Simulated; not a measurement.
Computed results, one entry a study.

```xyz
14
Lattice="4.950 0.000 0.000 0.000 10.501 0.000 0.000 0.000 24.000" Properties=species:S:1:pos:R:3 subject="Simulated STM of Pb(110) with every third atom of each close-packed row removed" method="plane-wave DFT, PBE-D3(BJ), built-in PAW; Tersoff-Hamann images (and 3 further levels or steps)" program="unnamed code" settings_of_one_run="cutoff 420 eV, 12×6×1 k-mesh, Fermi-Dirac occupations, smearing width 0.05 eV, surface Pb(110) with every third atom of each close-packed row removed, biases (-0.05, -0.4, -1.2, 0.05, 0.4, 1.2) V, heights (3, 5) Å" cost="6 runs, 23 min in all on 4 threads of Arm Neoverse V1, shared host (the runs of this entry)" notes="The program’s warnings: xc potential rough in thin density. Windows of 0.1 eV or less hold few states of the mesh, so their images are sensitive to sampling. The in-plane cell was held at the value typed in, not relaxed. Spin-orbit coupling is left out, which matters for the bands of elements this heavy." work_function="3.65 eV" filled_states_sample_bias_minus_0p05_v_setpoint_the_mean_density_at_5_a="corrugation 1.2 Å, highest over Pb" filled_states_sample_bias_minus_0p4_v_setpoint_the_mean_density_at_3_a="corrugation 1.6 Å, highest over Pb" filled_states_sample_bias_minus_0p4_v_setpoint_the_mean_density_at_5_a="corrugation 0.97 Å, highest over Pb" filled_states_sample_bias_minus_1p2_v_setpoint_the_mean_density_at_3_a="corrugation 1.8 Å, highest over Pb" filled_states_sample_bias_minus_1p2_v_setpoint_the_mean_density_at_5_a="corrugation 1.0 Å, highest 0.8 Å off the nearest upper atom (Pb)" empty_states_sample_bias_plus_0p05_v_setpoint_the_mean_density_at_3_a="corrugation 1.7 Å, highest over Pb" empty_states_sample_bias_plus_0p05_v_setpoint_the_mean_density_at_5_a="corrugation 1.2 Å, highest over Pb" empty_states_sample_bias_plus_0p4_v_setpoint_the_mean_density_at_5_a="corrugation 1.5 Å, highest 1.7 Å off the nearest upper atom (Pb)" empty_states_sample_bias_plus_1p2_v_setpoint_the_mean_density_at_3_a="corrugation 2.0 Å, highest over Pb" empty_states_sample_bias_plus_1p2_v_setpoint_the_mean_density_at_5_a="corrugation 1.2 Å, highest over Pb"
Pb    0.000    0.000    8.500
Pb    0.000    3.500    8.500
Pb    0.000    7.000    8.500
Pb    2.475    1.750   10.250
Pb    2.475    5.250   10.250
Pb    2.475    8.750   10.250
Pb    0.000    0.000   11.996
Pb    0.000    3.500   11.996
Pb    0.000    7.000   11.984
Pb    2.475    1.750   13.771
Pb    2.475    5.221   13.713
Pb    2.475    8.779   13.713
Pb    0.000    0.034   15.385
Pb    0.000    3.467   15.385
```

[Logs are printed without paths, hosts, clocks, repeated set-up lines and the standing remarks that a program may print on its own settings, such as how far it seeks lower states.]

[Hosts, paths, dates, database ids (printed as entryN), source tags and the programs' standing remarks are cut or masked in the printed files.]
